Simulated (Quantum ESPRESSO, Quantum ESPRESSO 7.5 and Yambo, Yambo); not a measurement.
# How the form of the self-energy moves the gap of SnS2 (1T monolayer)

Aim: compare treatments of exchange, screening and correlation for the gap of SnS2 (1T monolayer).

Main program and level: Quantum ESPRESSO 7.5 and Yambo 5.3.0; PBE and many-body steps on it, plane waves.

## Step 1: The structure

The cell holds 3 atoms: 1 Sn and 2 S. Its edges and angles: a = 3.705 Å, b = 3.705 Å, c = 15.000 Å, α = 90.0°, β = 90.0°, γ = 120.0°. Vacuum lies along c.

The structure was relaxed with PBE. The runs that relaxed it are not among those shown.

## Step 2: Empty states on the mesh, 6×6×1 mesh, 484 bands

This step: Quantum ESPRESSO 7.5; DFT, PBE, plane waves, norm-conserving pseudopotentials.

The sums over transitions need many empty states on a uniform mesh; this step solves for them.

File pw.in:

```
&control
  calculation = 'nscf'
  prefix = 'x'
  outdir = 'o'
  pseudo_dir = 'pseudo'
/
&system
  ibrav = 0
  nat = 3
  ntyp = 2
  ecutwfc = 84.0
  nbnd = 484
  force_symmorphic = .true.
/
&electrons
  conv_thr = 1e-9
  electron_maxstep = 80
  diago_full_acc = .true.
  diago_thr_init = 5e-6
/
ATOMIC_SPECIES
  Sn 118.71 Sn.upf
  S 32.06 S.upf
CELL_PARAMETERS angstrom
  3.7049653997 0.0000000001 0.0000000000
  -1.8524826999 3.2085941562 0.0000000000
  0.0000000000 0.0000000000 15.0000000000
ATOMIC_POSITIONS crystal
  Sn 0.0000000000 0.0000000000 0.5000000000
  S 0.3333333333 0.6666666667 0.5986856622
  S 0.6666666667 0.3333333333 0.4013143378
K_POINTS automatic
  6 6 1 0 0 0
```

Launch:

```
$ OMP_NUM_THREADS=1 mpirun -n 4 pw.x -nk 4 -in pw.in > pw.out
```

Output:

```text
Program PWSCF v.7.5 starts

     This program is part of the open-source Quantum ESPRESSO suite
     for quantum simulation of materials; please cite
         "P. Giannozzi et al., J. Phys.:Condens. Matter 21 395502 (2009);
         "P. Giannozzi et al., J. Phys.:Condens. Matter 29 465901 (2017);
         "P. Giannozzi et al., J. Chem. Phys. 152 154105 (2020);
     in publications or presentations arising from this work. More details at

     Atomic positions and unit cell read from directory:
     o/x.save/

     Message from routine setup:
[...]
26.9084  27.2308  27.4693  27.5181  27.7539  28.0785  28.4088  28.5305
     [... 49 further rows ...]
   106.9630 107.0357 107.1228 107.4045 107.8856 107.8968 108.1647 108.2829
   108.4402 108.5147 108.6621 108.7950

          k = 0.0000-0.5774 0.0000 ( 15632 PWs)   bands (ev):

     [... further k-points ...]

     highest occupied, lowest unoccupied level (ev):    -1.4729    0.0902

     XML data file, pseudopotentials, collected wavefunctions

=------------------------------------------------------------------------------=
   JOB DONE.
=------------------------------------------------------------------------------=
```

Run time: 4.9 min. Hardware: 4 MPI ranks of Arm Neoverse V1, shared host; peak memory 2.8 GiB.

This step gave:

```
gap                                                           : 1.563 eV
k of the valence top                                          : 0, 0.1667, 0
k of the conduction bottom                                    : 0, -0.5, 0
least direct gap                                              : 1.797 eV
k points computed                                             : 7
lowest point of the top converged band, above the valence top : 108.4429 eV
```

On this mesh the gap is 1.563 eV.

The density comes from a self-consistent run that is not shown.

## Step 3: Conversion and set-up

This step: Yambo 5.3.0; conversion and set-up on PBE, plane waves, norm-conserving pseudopotentials.

The states are converted to the many-body program's format and the q mesh is built.

Launch:

```
$ (cd o/x.save; p2y > p2y.log; mv SAVE ../..); yambo > setup.log
```

Output:

```text
 Yambo, version 5.3.0

 [02] CORE Variables Setup
 =========================

  [02.01] Unit cells
  ==================

  Cell kind             :  HCP
  Atoms in the cell     :  Sn  S
  number of Sn atoms    :  1
  number of S  atoms    :  2

  List of atomic masses
  Mass of Sn    :  118.7100
  Mass of S     :  32.06000

  List of atomic coordinates    : [cc]
  Sn1       :   0.00000   0.00000  14.17295  order 1
  S1       : -0.41306E-09   4.0422       16.970      order 2
  S2       :   3.50068   2.02112  11.37561  order 3

[...]
BZ  Q-points                                      :   36

 K/Q-points units:
 rlu = crystal or reduced units; cc = cartesian coordinates; iku = interal k-units

 Q [1]          [rlu]:  0.000000  0.000000  0.000000
 Q [2]          [rlu]:  0.13410E-16  0.16667       0.0000
 Q [3]          [rlu]:  0.26820E-16  0.33333       0.0000
 Q [4]          [rlu]: -0.40230E-16 -0.50000       0.0000
 Q [5]          [rlu]:  0.166667  0.166667  0.000000
 Q [6]          [rlu]:  0.166667  0.333333  0.000000
 Q [7]          [rlu]:  0.333333  0.333333  0.000000

  [03.01] X indexes
  =================

   [03.01.01] Sigma indexes
   ========================

 [06] Game Over & Game summary
```

## Step 4: G0W0, Godby-Needs plasmon pole

Now the one-shot GW correction: screening in the RPA, then the self-energy of the levels asked for.

This step: G0W0 on PBE, plane waves, norm-conserving pseudopotentials.

File gw2.in:

```
HF_and_locXC
gw0
dyson
ppa
em1d
rim_cut
rim_w
RandQpts= 3000000
RandGvec= 100 RL
CUTGeo= "slab z"
RandGvecW= 9 RL
EXXRLvcs= 84 Ry
VXCRLvcs= 336 Ry
Chimod= "HARTREE"
% BndsRnXp
 1 | 234 |
%
NGsBlkXp= 13 Ry
% LongDrXp
 1 | 1 | 0 |
%
% GbndRnge
 1 | 234 |
%
DysSolver= "n"
ExtendOut
PPAPntXp= 27.21138 eV
% QPkrange
 2 | 2 | 16 | 19 |
 4 | 4 | 16 | 19 |
 1 | 1 | 16 | 19 |
%
```

Launch:

```
$ OMP_NUM_THREADS=1 mpirun -n 4 yambo -F gw2.in -J gw2 -C gw2 > gw2.log
```

Output:

```text
 Yambo, version 5.3.0

 [02] CORE Variables Setup
 =========================

  [... cell, symmetries and grids as in the set-up ...]

  [02.05] Energies & Occupations
  ==============================

  [X] === General ===
  [X] Electronic Temperature                        :  0.000000  0.000000 [eV K]
  [X] Bosonic    Temperature                        :  0.000000  0.000000 [eV K]
  [X] Finite Temperature mode                       : no
  [X] El. density                                   :  0.19067E+24 [cm-3]
  [X] Fermi Level                                   : -1.472908 [eV]

  [X] === Gaps and Widths ===
  [X] Conduction Band Min                           :  1.563148 [eV]
  [X] Valence Band Max                              :  0.000000 [eV]
  [X] Filled Bands                                  :  17
  [X] Empty Bands                                   :    18   484
  [X] Direct Gap                                    :  1.797267 [eV]
  [X] Direct Gap localized at k                     :   4
  [X] Indirect Gap                                  :  1.563148 [eV]
  [X] Indirect Gap between kpts                     :   2   4
  [X] Last valence band width                       :  0.560806 [eV]
  [X] 1st conduction band width                     :  1.274000 [eV]

 [03] Transferred momenta grid and indexing
 ==========================================

 IBZ Q-points                                      :   7
 BZ  Q-points                                      :   36

 K/Q-points units:
 rlu = crystal or reduced units; cc = cartesian coordinates; iku = interal k-units

 Q [1]          [rlu]:  0.000000  0.000000  0.000000
 Q [2]          [rlu]:  0.13410E-16  0.16667       0.0000
 Q [3]          [rlu]:  0.26820E-16  0.33333       0.0000
 Q [4]          [rlu]: -0.40230E-16 -0.50000       0.0000
 Q [5]          [rlu]:  0.166667  0.166667  0.000000
 Q [6]          [rlu]:  0.166667  0.333333  0.000000
 Q [7]          [rlu]:  0.333333  0.333333  0.000000

 [04] Coloumb potential Random Integration (RIM)
 ===============================================

 Performing RIM of v_slab

  [04.01] RIM initialization
  ==========================

  * Diagonal components only detected *

  8 x (sBL volume)        :  0.045808 [a.u.]
  sBZ random points       :  3000000
  Points outside the sBZ  :  24000829
  RL volume               :  0.206136 [a.u.]
  Integrated volume       :  0.206128 [a.u.]

  [04.02] RIM integrals
  =====================

  Gamma point sphere radius             :  0.040553 [a.u.]
  Points outside the sphere             :  2398884
  [Int_sBZ(q=0) 1/q^2]*(Vol_sBZ)^(-1/3) =:  7.515217
                                 should be <:  7.795600

  Summary of Coulomb integrals for non-metallic bands |Q|[au] RIM/Bare

  Q [1] 0.100000E-4 0.964033 * Q [2] 0.172709 1.010439
  Q [5] 0.299141 1.028269 * Q [3] 0.345418 1.025741
  Q [6] 0.456945 1.018321 * Q [4] 0.518127 1.014873
  Q [7] 0.598282 1.011508
  Non-periodic chartesian directions : none
  Optical renormalization            :  28.34589 [au]
  Polarizability dimension           : length

 [05] Coloumb potential CutOffslab
 =================================

 Cut directionsZ
 Slab Cutoff:Z
 Symmetry test passed : yes

 [06] Dipoles
 ============

  [06.01] Setup: observables and procedures
  =========================================

  [WARNING] [x,Vnl] slows the Dipoles computation. To neglect it rename the ns.kb_pp file

 [07] Dynamic Dielectric Matrix (PPA)
 ====================================

 [WR./gw2//ndb.pp]---------------------------------------------------------------
  Brillouin Zone Q/K grids (IBZ/BZ)                :    7   36    7   36
  RL vectors                                       :  18639 [WF]
  Coulomb cutoff potential                         : slab z
  Electronic Temperature                           :  0.000000 [K]
  Bosonic    Temperature                           :  0.000000 [K]
  PPA    diel. fun.  energies                      : Perdew, Burke & Ernzerhof(X)+Perdew, Burke & Ernzerhof(C)
[...]
Field direction                                  :  0.707107E-5  0.707107E-5   0.00000
  BZ energy Double Grid                            : no
  BZ energy DbGd points                            : 0
  BZ Q point size factor                           : -1.000000
  X Optical Averaged directions                    : none

 [08] Local Exchange-Correlation + Non-Local Fock
 ================================================

 [VXC] Plane waves :  125187
 [EXS] Plane waves :  15665

 QP @ state[ 1 ] K range:  1  2
 QP @ state[ 1 ] b range:  16  19
 QP @ state[ 2 ] K range:   4   4
 QP @ state[ 2 ] b range:  16  19

 [xc] Functional : Perdew, Burke & Ernzerhof(X)+Perdew, Burke & Ernzerhof(C)
 [xc] LIBXC used to calculate xc functional
  PP Number of Atomic Species                      :  2
  NLCC RL compoments                               :  125187
  PP Number of Atomic Species                      :  2
  NLCC RL compoments                               :  125187

 [xc] E_xc :  -22.34428 [Ha]
      E_xc :  -44.68856 [Ry]

  Local XC kind (lXC) : Perdew, Burke & Ernzerhof(X)+Perdew, Burke & Ernzerhof(C)
  Non-Local XC kind (nlXC) : Hartree-Fock

  Corrections @ K [1] :  [eV]
 <16|nlXC|16> = -16.03823 -0.28032E-17 <16|lXC|16> = -13.56241  0.18405E-29
 <17|nlXC|17> = -16.03823 -0.68628E-17 <17|lXC|17> = -13.56241  0.37763E-15
 <18|nlXC|18> = -9.232934  0.20347E-17 <18|lXC|18> = -12.72253  0.18882E-15
 <19|nlXC|19> = -6.687434  0.27104E-17 <19|lXC|19> = -10.93135  0.15217E-28

  Corrections @ K [2] :  [eV]
 <16|nlXC|16> = -15.66621 -0.59999E-17 <16|lXC|16> = -12.40260  0.37763E-15
 <17|nlXC|17> = -15.99790  0.10422E-16 <17|lXC|17> = -13.50484 -0.30978E-15
[...]
Corrections @ K [4] :  [eV]
[...]
<17|nlXC|17> = -15.98566  0.83550E-17 <17|lXC|17> = -13.33579  0.14161E-15
 <18|nlXC|18> = -9.005769  0.17692E-17 <18|lXC|18> = -12.41369 -0.47204E-16
 <19|nlXC|19> = -6.372811 -0.15857E-17 <19|lXC|19> = -10.74007 -0.70806E-16

 [09] Dyson equation: Newton solver
 ==================================

  [09.01] RIM-W interpolation
  ===========================

  [WARNING] RIM-W works only for 2D semiconductors with slab cutoff
  Found compatible q grid: 2D
  q_min[ 1 ]:  0.16667      0.16015E-11   0.0000     [rlu]
   0.166667  0.083333  0.000000 [iku]
  q_min[ 2 ]:  0.43907E-11  0.16667       0.0000     [rlu]
  -0.80364E-12  0.16667       0.0000     [iku]
  G-vectors :   9
  G-vectors loaded:   63
  Number of interpolated frequencies:  2

  Evaluating coefficients q = 0
  Evaluating coefficients q = 0

  [09.02] RIM-W integrals
  =======================

  8 x (sBL volume)        :  0.045808 [a.u.]
  sBZ random points       :  3000000
  Points outside the sBZ  :  24000829
  RL volume               :  0.206136 [a.u.]
  Integrated volume       :  0.206128 [a.u.]

  [09.03] RIM integrals
  =====================

  Comparison between head Wc = W - v averages: < Wc > [au] RIM-W/RIM

   < -Wc [Q = 1] > 0.287859E-1 0.271062E-4 * < -Wc [Q = 2] > 0.005051 0.004874
   < -Wc [Q = 3] > 0.961349E-3 0.943662E-3 * < -Wc [Q = 4] > 0.332921E-3 0.329292E-3
   < -Wc [Q = 5] > 0.001390 0.001361 * < -Wc [Q = 6] > 0.471734E-3 0.466973E-3
   < -Wc [Q = 7] > 0.230197E-3 0.228997E-3

  Comparison between head Wc = W - v averages: < Wc > [au] RIM-W/RIM

   < -Wc [G = 1,G`=0] > 0.287859E-1 0.271062E-4 * < -Wc [G = 2,G`=0] >-0.001887 0.000000
   < -Wc [G = 3,G`=0] >-0.001887 0.000000 * < -Wc [G = 4,G`=0] > 0.746038E-5  0.00000
   < -Wc [G = 5,G`=0] > 0.747714E-5  0.00000 * < -Wc [G = 6,G`=0] > 0.136052E-3  0.00000
   < -Wc [G = 7,G`=0] > 0.136033E-3  0.00000 * < -Wc [G = 8,G`=0] >-0.289641E-4  0.00000
   < -Wc [G = 9,G`=0] >-0.289629E-4  0.00000

 [10] G0W0 (W PPA)
 =================

 [  GW  ] Bands range     :    1  234
 [GW/PPA] G damping       :  0.100000 [eV]

 QP @ state[ 1 ] K range:  1  2
 QP @ state[ 1 ] b range:  16  19
 QP @ state[ 2 ] K range:   4   4
 QP @ state[ 2 ] b range:  16  19

  Sc/G bands                                       :    1  234
  Sc/G damping                                     :  0.100000 ev
  Sc bands terminator                              : no
  Sx RL components                                 :  15665

  QP @ state[ 1 ] K range                          :  1  2
  QP @ state[ 1 ] b range                          :  16  19
  QP @ state[ 2 ] K range                          :   4   4
  QP @ state[ 2 ] b range                          :  16  19
  GF energies kind                                 : Perdew, Burke & Ernzerhof(X)+Perdew, Burke & Ernzerhof(C)
  GF WF`s kind                                     : Perdew, Burke & Ernzerhof(X)+Perdew, Burke & Ernzerhof(C)
  Xs energies kind                                 : Perdew, Burke & Ernzerhof(X)+Perdew, Burke & Ernzerhof(C)
  Xs WF`s kind                                     : Perdew, Burke & Ernzerhof(X)+Perdew, Burke & Ernzerhof(C)

 [14] Game Over & Game summary
```

Numbers from this step:

| Quantity | Value |
| --- | --- |
| G0W0 gap on the points computed | 3.083 eV |
| starting gap on the mesh | 1.563 eV |
| k of the valence top | 0, 0.1667, 0 |
| k of the conduction bottom | 0, -0.5, 0 |
| least direct G0W0 gap on the computed points | 3.355 eV |
| Z at the valence top | 0.7536 |
| Z at the conduction bottom | 0.7809 |

The gap on the mesh goes from 1.56 eV to 3.08 eV, a correction of +1.52 eV.

[end of part 1 of 2]

[Paths, hosts, dates, memory and timing lines, banners, echoed tables and standing remarks are left out of the program output.]

[Logs are printed without paths, hosts, clocks, repeated set-up lines and the standing remarks that a program may print on its own settings, such as how far it seeks lower states.]

[Runs of the session that timed out or met a known fault of the program may be left out.]

[Hosts, paths, dates, database ids (printed as entryN), source tags and the programs' standing remarks are cut or masked in the printed files.]
